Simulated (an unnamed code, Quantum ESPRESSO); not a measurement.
# Evanescent states of SrZrO3, cubic perovskite type, lattice constant set to 4.117 Å, part 4 of 4

Aim: how fast states decay in the gap of SrZrO3, cubic perovskite type, lattice constant set to 4.117 Å.

Quantum ESPRESSO 7.5; plane-wave DFT, LDA, GBRV ultrasoft pseudopotentials; cross-check by the unnamed code with PAW datasets.

So far. Step 2 (Ground state): The run needed 10 iterations to bring the estimated error under 1e-09 Ry.

The structure was built from a prototype and need not be the compound's stable phase.

### Step 5. The same in the unnamed code

A second code with its own PAW datasets, on the same atoms.

Level of this step: plane-wave DFT, LDA, unnamed-code PAW (unnamed code).

input.yaml reads:

```yaml
crystal:
  lattice:
    - [4.117, 0.0, 0.0]
    - [0.0, 4.117, 0.0]
    - [0.0, 0.0, 4.117]
  atoms:
    - { symbol: Sr, position: [0.0, 0.0, 0.0] }
    - { symbol: O, position: [0.5, 0.5, 0.0] }
    - { symbol: Zr, position: [0.5, 0.5, 0.5] }
    - { symbol: O, position: [0.5, 0.0, 0.5] }
    - { symbol: O, position: [0.0, 0.5, 0.5] }
kpoints:
  mp_grid: { grid: [6, 6, 6] }
hamiltonian:
  xc: lda
scf:
  occupations: { method: fixed }
  convergence: { dr2_threshold: 1.0e-09 }
output:
  transmission:
    leads: [[0, 0]]
    kpoints: [[0, 0], [0.5, 0], [0.5, 0.5], [0.25, 0]]
    e_range: [-2.04, 4.93]
    de: 0.17
```

Started as:

```bash
$ dft run input.yaml --threads 2 --pin off --max-ram 4096MiB --backend cpu --events-out ev --progress --plain --runs-dir out
```

Numbers of over 12 decimals in the logs are rounded to 6 here.

Output:

```text
Engine: dft, x86_64-unknown-linux-gnu
Pseudopotentials: kind: paw
Pseudopotential: Sr, paw, valence charge 10, recommended cutoff 420 eV (normal), Sr.paw
Pseudopotential: O, paw, valence charge 6, recommended cutoff 420 eV (normal), O.paw
Pseudopotential: Zr, paw, valence charge 12, recommended cutoff 420 eV (normal), Zr.paw
Functional definition: SPW92
  exchange = slater_x
  correlation = pw_c
Crystal: 5 atoms, lattice volume = 69.782 Å³
Basis set: ecut = 420 eV, 1357 PW (Γ)
Bands: 25, of which v1, the nominal top of the filled ones, is band 20 counted from 1 (19 counted from 0)
Symmetry: 48 space group operations
Space group: Pm-3m (ITA 221), of the structure as read, at distance tolerance 4.1e-5 Å
k-points: 20 of 216
Non-local potential: Sr, projectors of the file, l = 0: 3, l = 1: 2, l = 2: 2
Non-local potential: O, projectors of the file, l = 0: 2, l = 1: 2, l = 2: 1
Non-local potential: Zr, projectors of the file, l = 0: 3, l = 1: 2, l = 2: 2, l = 3: 2
PAW form: soft (Blöchl's): semilocal exchange-correlation on the pseudo side does not see the compensation charge
PAW frozen core: Sr, regenerated for the run's functional, and the local potential with it (the file was generated under x = pbe(κ = 0.804, μ = 0.219515), c = pbe(β = 0.066725))
PAW frozen core: O, regenerated for the run's functional, and the local potential with it (the file was generated under x = pbe(κ = 0.804, μ = 0.219515), c = pbe(β = 0.066725))
PAW frozen core: Zr, regenerated for the run's functional, and the local potential with it (the file was generated under x = pbe(κ = 0.804, μ = 0.219515), c = pbe(β = 0.066725))
PAW one-centre angular grid: Sr, 110 points (default); XC on 64 Gauss nodes
PAW one-centre angular grid: O, 110 points (default); XC on 64 Gauss nodes
PAW one-centre angular grid: Zr, 590 points (default); XC on 64 Gauss nodes
Initial density: superposition of atomic densities (neutral atoms: chi_scale 0, normalization atom), corrected by the library's trained network
Initial wavefunctions: pseudopotential atomic-orbital guess
Functional: x = slater, c = lda
SCF iter   1: F=—  HF=-9196.844387 eV  |F-HF|=—  |Δ(HF+E_count)|=         —  Δρ=1.70e-2  dr2=1.88e-1  ethr=1.77e-3  ⟨swp⟩=5.0  Hψ=2257  notcnv=0  defer=37
preconditioner: auto → Resta (q_TF=auto, 2.487 Å⁻¹)  ε∞=3.7  [insulator: Δε(μ)=3.013 eV  Ē_g=16.127 eV  n_scr=18 (ndim 8)  ℏωp=26.7 eV  f_vac=0.002  ε∞_Penn≈3.7]
SCF iter   2: F=—  HF=-9196.802945 eV  |F-HF|=—  |Δ(HF+E_count)|=   4.14e-2  Δρ=6.11e-3  dr2=1.17e-2  ethr=4.69e-4  ⟨swp⟩=2.2  Hψ=902  notcnv=0  defer=52
SCF iter   3: F=—  HF=-9196.799885 eV  |F-HF|=—  |Δ(HF+E_count)|=   3.06e-3  Δρ=2.20e-3  dr2=1.89e-3  ethr=2.92e-5  ⟨swp⟩=2.1  Hψ=815  notcnv=0  defer=54
SCF iter   4: F=—  HF=-9196.799332 eV  |F-HF|=—  |Δ(HF+E_count)|=   5.52e-4  Δρ=3.19e-4  dr2=2.90e-5  ethr=4.73e-6  ⟨swp⟩=2.6  Hψ=710  notcnv=0  defer=55
SCF iter   5: F=—  HF=-9196.799334 eV  |F-HF|=—  |Δ(HF+E_count)|=   1.70e-6  Δρ=4.72e-5  dr2=9.94e-7  ethr=7.25e-8  ⟨swp⟩=2.6  Hψ=861  notcnv=0  defer=40
SCF iter   6: F=—  HF=-9196.799328 eV  |F-HF|=—  |Δ(HF+E_count)|=   5.82e-6  Δρ=7.27e-6  dr2=3.72e-8  ethr=2.49e-9  ⟨swp⟩=2.2  Hψ=653  notcnv=0  defer=27
SCF iter   7: F=—  HF=-9196.799328 eV  |F-HF|=—  |Δ(HF+E_count)|=   8.28e-9  Δρ=1.50e-6  dr2=1.31e-9  ethr=9.31e-11  ⟨swp⟩=2.0  Hψ=838  notcnv=0  defer=27
SCF iter   8: F=-9196.799328 eV  HF=-9196.799328 eV  |F-HF|=5.64e-11  |Δ(HF+E_count)|=  4.18e-10  Δρ=5.79e-7  dr2=1.91e-10  ethr=2.50e-12  ⟨swp⟩=9.4  Hψ=1913  notcnv=0
SCF 1 converged in 8 iterations: F = -9196.799328 eV  dr2 = 1.91e-10
  greatest PAW one-centre occupation: 0.997 electrons in one spin orbital (limit 2), on the Zr atom at site 2 (counted from 0), in its partial waves of l = 0
transmission: 8 of 32 steps passed
transmission: 16 of 32 steps passed
transmission: 24 of 32 steps passed
transmission: 32 of 32 steps passed
SCF converged after 8 iterations
Free energy (F): -9196.799328 eV
Harris-Foulkes:  -9196.799328 eV  (|F-HF|=5.64e-11)
Internal energy: -9196.799328 eV  (E = F + TS)
E sigma→0 (E₀):  -9196.799328 eV
Fermi energy:    8.929103 eV
--- Per-component energies (eV) ---
  E_band       = -171.618459
  E_kinetic    = 1107.171970
  E_local      = -2274.238445  (includes V_loc(G=0)·N_el)
  E_nonlocal   = 434.650558
  E_hartree    = 716.502038
  E_xc         = -553.166757
  E_vxc        = -636.798285  (∫ρ·V_xc dr)
  E_paw        = -5886.263498  (= ΣΔE_a)
  E_vpaw       = -235.416386  (= ΣTr[D̂ρ^β])
  E_aug_tail   = 0.007587  (compensation charges beyond the density's cutoff)
  E_ewald      = -2742.418084
  E_core_change = 0.955301  (= ΣΔE_core)
  E_smearing   = -0.000000  (= −TS)
  E_closure    = -0.000000  (closes the sum)
  Σ components = -9196.799328   (vs F -9196.799328, Δ=0.00e0)
--- Band table (eV; the first three rows and the last of 20) ---
  k-point 0: bands = [... 16 lower, 7.8816, 8.6744, 8.6744, 8.6744, 12.2188, 12.2188, 12.2188, 13.4493, ... 1 higher]
  k-point 1: bands = [... 16 lower, 7.6898, 7.8478, 8.6142, 8.6142, 12.3183, 12.8572, 12.8572, 14.0025, ... 1 higher]
  k-point 2: bands = [... 16 lower, 7.1937, 7.3534, 8.5543, 8.5543, 12.5465, 14.1442, 14.1442, 14.8449, ... 1 higher]
  k-point 19: bands = [... 16 lower, 5.3875, 8.9291, 8.9291, 8.9291, 15.0525, 15.0525, 15.0525, 16.3551, ... 1 higher]
--- Transmission ---
  basis      : 145 plane waves across, 8 finite elements along
  points     : 4, as listed
  energies   : 42 from -2.040000 to 4.930000 eV about the Fermi level, 0.170000 eV apart; the leads are filled to 1.644846 eV, and channels, transmission and decay are at 1.700000 eV
  crystal 0  : Sr1O3Zr1, at the sites [0, 0], period 4.1170 Å: whole cells are its period
    offset         : up to 0.0000 Å between an atom of the period and one for which it stands
    channels       : 0.000000e0 a spin
    conductance    : none, the energies end too early or step too widely for 300 K: set another output.transmission.e_range or a lower de, or, where they end at an eighth of basis.ecutwfc, a higher one
    slowest decay  : 0.2762 /Å at (0.0000, 0.0000)
```

Run time: 26 s. Hardware: 2 threads of Intel Xeon Platinum 8488C (Sapphire Rapids), shared host; peak memory 0.53 GiB.

This step gave:

| Property | Result |
| --- | --- |
| free energy | -9196.7993 eV |
| gap by band count | 3.290 eV |
| symmetry operations | 48 |
| slowest decay at the grid energy nearest mid-gap | 0.2762 Å⁻¹ |
| peak of the smallest κ at the zone centre | 0.2867 Å⁻¹ |
| peak of the smallest κ at (1/2, 0) | 0.3219 Å⁻¹ |
| peak of the smallest κ at (1/4, 0) | 0.3071 Å⁻¹ |
| valence top, on the run's zero | 8.929 eV |

K across = (0, 0) in the cell's reciprocal vectors; values within 0.0025 1/Å of each other count once, columns are sorted by size at each energy, a dash where no further value was kept. The Im kz of the slowest decaying states by energy, zero at the highest filled level of the SCF mesh:

| energy (eV) | decay 1 (Å⁻¹) | decay 2 (Å⁻¹) | decay 3 (Å⁻¹) |
| --- | --- | --- | --- |
| -2.04 | 0.244 | 0.339 | 0.935 |
| -1.87 | 0.235 | 0.925 | 1.38 |
| -1.70 | 0.140 | 0.278 | 0.915 |
| -1.53 | 0.223 | 0.427 | 0.905 |
| -1.36 | 0.279 | 0.523 | 0.895 |
| -1.02 | 0.0773 | 0.0920 | 0.354 |
| -0.85 | 0.197 | 0.227 | 0.380 |
| -0.68 | 0.265 | 0.295 | 0.402 |
| -0.51 | 0.330 | 0.341 | 0.420 |
| -0.34 | 0.375 | 0.434 | 0.830 |
| -0.17 | 0.0719 | 0.200 | 0.401 |
| 0.00 | 0.121 | 0.271 | 0.422 |
| 0.17 | 0.153 | 0.299 | 0.439 |
| 0.34 | 0.178 | 0.316 | 0.452 |
| 0.68 | 0.215 | 0.332 | 0.471 |
| 0.85 | 0.229 | 0.334 | 0.477 |
| 1.02 | 0.241 | 0.335 | 0.480 |
| 1.19 | 0.252 | 0.333 | 0.479 |
| 1.36 | 0.261 | 0.328 | 0.477 |
| 1.53 | 0.269 | 0.322 | 0.474 |
| 1.70 | 0.276 | 0.314 | 0.471 |
| 1.87 | 0.282 | 0.304 | 0.466 |
| 2.04 | 0.287 | 0.292 | 0.460 |
| 2.21 | 0.277 | 0.290 | 0.453 |
| 2.55 | 0.238 | 0.294 | 0.438 |
| 2.72 | 0.213 | 0.295 | 0.428 |
| 2.89 | 0.182 | 0.293 | 0.419 |
| 3.06 | 0.140 | 0.290 | 0.360 |
| 3.23 | 0.0726 | 0.189 | 0.284 |
| 3.40 | 0.276 | 0.388 | 0.397 |
| 3.57 | 0.264 | 0.378 | 0.460 |
| 3.74 | 0.247 | 0.360 | 0.367 |
| 3.91 | 0.225 | 0.236 | 0.338 |
| 4.25 | 0.158 | 0.282 | 0.309 |
| 4.42 | 0.0983 | 0.245 | 0.270 |
| 4.59 | 0.198 | 0.217 | 0.355 |
| 4.76 | 0.130 | 0.141 | 0.349 |
| 4.93 | 0.343 | 0.439 | 0.702 |

K across = (0, 0) in the cell's reciprocal vectors. The Re kz of states that move upwards by energy, zero at the highest filled level of the SCF mesh:

| energy (eV) | channel 1 (Å⁻¹) | channel 2 (Å⁻¹) | channel 3 (Å⁻¹) | channel 4 (Å⁻¹) | channel 5 (Å⁻¹) | channel 6 (Å⁻¹) |
| --- | --- | --- | --- | --- | --- | --- |
| -2.04 | -0.528 | -0.518 | -0.518 | -0.212 | - | - |
| -1.70 | -0.657 | -0.482 | -0.482 | -0.396 | - | - |
| -1.36 | -0.342 | -0.312 | -0.281 | -0.281 | - | - |
| -1.02 | -0.242 | - | - | - | - | - |
| -0.68 | -0.170 | - | - | - | - | - |
| -0.34 | -0.336 | -0.336 | -0.0723 | - | - | - |
| 0.00 | - | - | - | - | - | - |
| 0.34 | - | - | - | - | - | - |
| 0.68 | - | - | - | - | - | - |
| 1.02 | - | - | - | - | - | - |
| 1.36 | - | - | - | - | - | - |
| 1.87 | - | - | - | - | - | - |
| 2.21 | - | - | - | - | - | - |
| 2.55 | - | - | - | - | - | - |
| 2.89 | - | - | - | - | - | - |
| 3.23 | - | - | - | - | - | - |
| 3.57 | 0.163 | 0.163 | 0.458 | - | - | - |
| 3.91 | 0.250 | 0.250 | - | - | - | - |
| 4.25 | 0.322 | 0.322 | - | - | - | - |
| 4.59 | 0.0839 | 0.388 | 0.388 | - | - | - |
| 4.93 | 0.0858 | 0.0916 | 0.213 | 0.453 | 0.453 | - |

K across = (1/2, 0) in the cell's reciprocal vectors; values within 0.0025 1/Å of each other count once, columns are sorted by size at each energy, a dash where no further value was kept. The Im kz of the slowest decaying states by energy, zero at the highest filled level of the SCF mesh:

| energy (eV) | decay 1 (Å⁻¹) | decay 2 (Å⁻¹) | decay 3 (Å⁻¹) |
| --- | --- | --- | --- |
| -2.04 | 0.214 | 0.522 | 1.07 |
| -1.70 | 0.266 | 0.275 | 0.420 |
| -1.36 | 0.205 | 0.421 | 0.446 |
| -1.02 | 0.403 | 0.572 | 0.671 |
| -0.68 | 0.0710 | 0.505 | 0.612 |
| -0.34 | 0.0610 | 0.142 | 0.575 |
| 0.00 | 0.156 | 0.160 | 0.299 |
| 0.34 | 0.204 | 0.346 | 0.443 |
| 0.68 | 0.238 | 0.366 | 0.566 |
| 1.02 | 0.263 | 0.373 | 0.583 |
| 1.36 | 0.283 | 0.371 | 0.591 |
| 1.53 | 0.292 | 0.367 | 0.593 |
| 1.87 | 0.306 | 0.355 | 0.593 |
| 2.21 | 0.317 | 0.335 | 0.588 |
| 2.55 | 0.307 | 0.326 | 0.580 |
| 2.89 | 0.269 | 0.332 | 0.567 |
| 3.23 | 0.217 | 0.337 | 0.551 |
| 3.57 | 0.133 | 0.339 | 0.531 |
| 3.91 | 0.339 | 0.506 | 0.630 |
| 4.25 | 0.338 | 0.476 | 0.611 |
| 4.59 | 0.335 | 0.439 | 0.590 |
| 4.93 | 0.329 | 0.393 | 0.540 |

K across = (1/2, 1/2) in the cell's reciprocal vectors; values within 0.0025 1/Å of each other count once, columns are sorted by size at each energy, a dash where no further value was kept. Table of Im kz of the slowest decaying states by energy, zero at the highest filled level of the SCF mesh:

| energy (eV) | decay 1 (Å⁻¹) | decay 2 (Å⁻¹) | decay 3 (Å⁻¹) |
| --- | --- | --- | --- |
| -2.04 | 0.153 | 0.542 | 0.976 |
| -1.87 | 0.148 | 0.560 | 0.986 |
| -1.53 | 0.0768 | 0.591 | 1.00 |
| -1.36 | 0.605 | 1.01 | 1.13 |
| -1.02 | 0.628 | 1.01 | 1.04 |
| -0.85 | 0.638 | 0.979 | 1.01 |
| -0.68 | 0.647 | 0.911 | 1.01 |
| -0.34 | 0.141 | 0.662 | 0.704 |
| -0.17 | 0.171 | 0.488 | 0.669 |
| 0.00 | 0.0172 | 0.0592 | 0.194 |
| 0.17 | 0.191 | 0.214 | 0.576 |
| 0.34 | 0.231 | 0.266 | 0.685 |
| 0.68 | 0.259 | 0.364 | 0.693 |
| 0.85 | 0.271 | 0.400 | 0.696 |
| 1.02 | 0.282 | 0.431 | 0.698 |
| 1.36 | 0.300 | 0.480 | 0.702 |
| 1.53 | 0.308 | 0.499 | 0.703 |
| 1.87 | 0.321 | 0.530 | 0.703 |
| 2.04 | 0.327 | 0.542 | 0.703 |
| 2.21 | 0.332 | 0.551 | 0.702 |
| 2.55 | 0.34 | 0.563 | 0.698 |
| 2.72 | 0.343 | 0.566 | 0.695 |
| 3.06 | 0.349 | 0.567 | 0.689 |
| 3.23 | 0.351 | 0.565 | 0.685 |
| 3.57 | 0.353 | 0.555 | 0.675 |
| 3.74 | 0.354 | 0.548 | 0.670 |
| 3.91 | 0.354 | 0.539 | 0.664 |
| 4.25 | 0.353 | 0.516 | 0.650 |
| 4.42 | 0.352 | 0.502 | 0.642 |
| 4.76 | 0.348 | 0.468 | 0.622 |
| 4.93 | 0.346 | 0.447 | 0.576 |

K across = (1/4, 0) in the cell's reciprocal vectors; values within 0.0025 1/Å of each other count once, columns are sorted by size at each energy, a dash where no further value was kept. Im kz of the slowest decaying states against energy, zero at the highest filled level of the SCF mesh:

| energy (eV) | decay 1 (Å⁻¹) | decay 2 (Å⁻¹) | decay 3 (Å⁻¹) |
| --- | --- | --- | --- |
| -2.04 | 0.518 | 0.586 | 1.02 |
| -1.87 | 0.0575 | 0.228 | 0.488 |
| -1.53 | 0.0216 | 0.0561 | 0.366 |
| -1.36 | 0.158 | 0.227 | 0.536 |
| -1.02 | 0.00692 | 0.386 | 0.435 |
| -0.85 | 0.00309 | 0.462 | 0.488 |
| -0.68 | 0.447 | 0.526 | 0.534 |
| -0.34 | 0.0285 | 0.0703 | 0.355 |
| -0.17 | 0.108 | 0.233 | 0.400 |
| 0.00 | 0.147 | 0.285 | 0.428 |
| 0.17 | 0.175 | 0.314 | 0.448 |
| 0.34 | 0.198 | 0.332 | 0.463 |
| 0.68 | 0.232 | 0.351 | 0.481 |
| 0.85 | 0.246 | 0.354 | 0.487 |
| 1.02 | 0.258 | 0.355 | 0.490 |
| 1.36 | 0.279 | 0.351 | 0.492 |
| 1.53 | 0.287 | 0.346 | 0.491 |
| 1.87 | 0.301 | 0.330 | 0.486 |
| 2.04 | 0.307 | 0.319 | 0.481 |
| 2.21 | 0.306 | 0.312 | 0.475 |
| 2.55 | 0.273 | 0.321 | 0.459 |
| 2.72 | 0.251 | 0.324 | 0.449 |
| 3.06 | 0.195 | 0.329 | 0.424 |
| 3.23 | 0.155 | 0.331 | 0.410 |
| 3.57 | 0.333 | 0.374 | 0.580 |
| 3.74 | 0.333 | 0.352 | 0.557 |
| 3.91 | 0.326 | 0.333 | 0.532 |
| 4.25 | 0.256 | 0.332 | 0.468 |
| 4.42 | 0.202 | 0.324 | 0.329 |
| 4.76 | 0.215 | 0.32 | 0.378 |
| 4.93 | 0.171 | 0.212 | 0.312 |

### Step 6. Worked from the printed numbers

T falls as exp(−2κd). With κ = 0.275 1/Å, 10 Å of barrier pass exp(−2 × 0.275 × 10) = 0.0041 of that channel, interfaces aside.

### Step 7. Outcome

```json
{
 "gap on the SCF mesh": "3.29 eV",
 "smallest κ at mid-gap among the four k points, at the zone centre": "0.275 Å⁻¹",
 "peak of the smallest κ in the stop band at the zone centre": "0.287 Å⁻¹",
 "peak of the smallest κ in the stop band at (1/2, 0)": "0.322 Å⁻¹",
 "peak of the smallest κ in the stop band at (1/4, 0)": "0.308 Å⁻¹",
 "energy of the peak at the zone centre, over the highest filled level": "2.04 eV",
 "peak at the zone centre by the unnamed code": "0.287 Å⁻¹"
}
```

In words: With a gap of 3.29 eV on the mesh, the smallest κ at mid-gap among the four k points, at the zone centre is 0.275 Å⁻¹ (LDA, GBRV ultrasoft). For a barrier with the Fermi level at mid-gap the slowest state found, at the zone centre, loses a factor of ten in probability every 4.2 Å or so. Stop bands away from the zone centre are mostly wider than the gap, so their peaks can lie above the conduction bottom. At the zone centre pwcond's peak is 0.287 and the unnamed code's 0.287 1/Å, 0 % apart. A semilocal gap is too small, often by a third to a half and by more in narrow-gap crystals, so real barriers decay faster. Spin-orbit coupling is left out; depending on the atoms that carry the levels of interest, it can split and shift them by tens to hundreds of meV.

[Logs are printed without paths, hosts, clocks, repeated set-up lines and the standing remarks that a program may print on its own settings, such as how far it seeks lower states.]

[Hosts, paths, dates, database ids (printed as entryN), source tags and the programs' standing remarks are cut or masked in the printed files.]

[Maps of the electrostatic potential energy from the unnamed code leave out the sawtooth potential of an applied field or a dipole correction, so their vacuum need not be flat; planar profiles and work functions include it.]
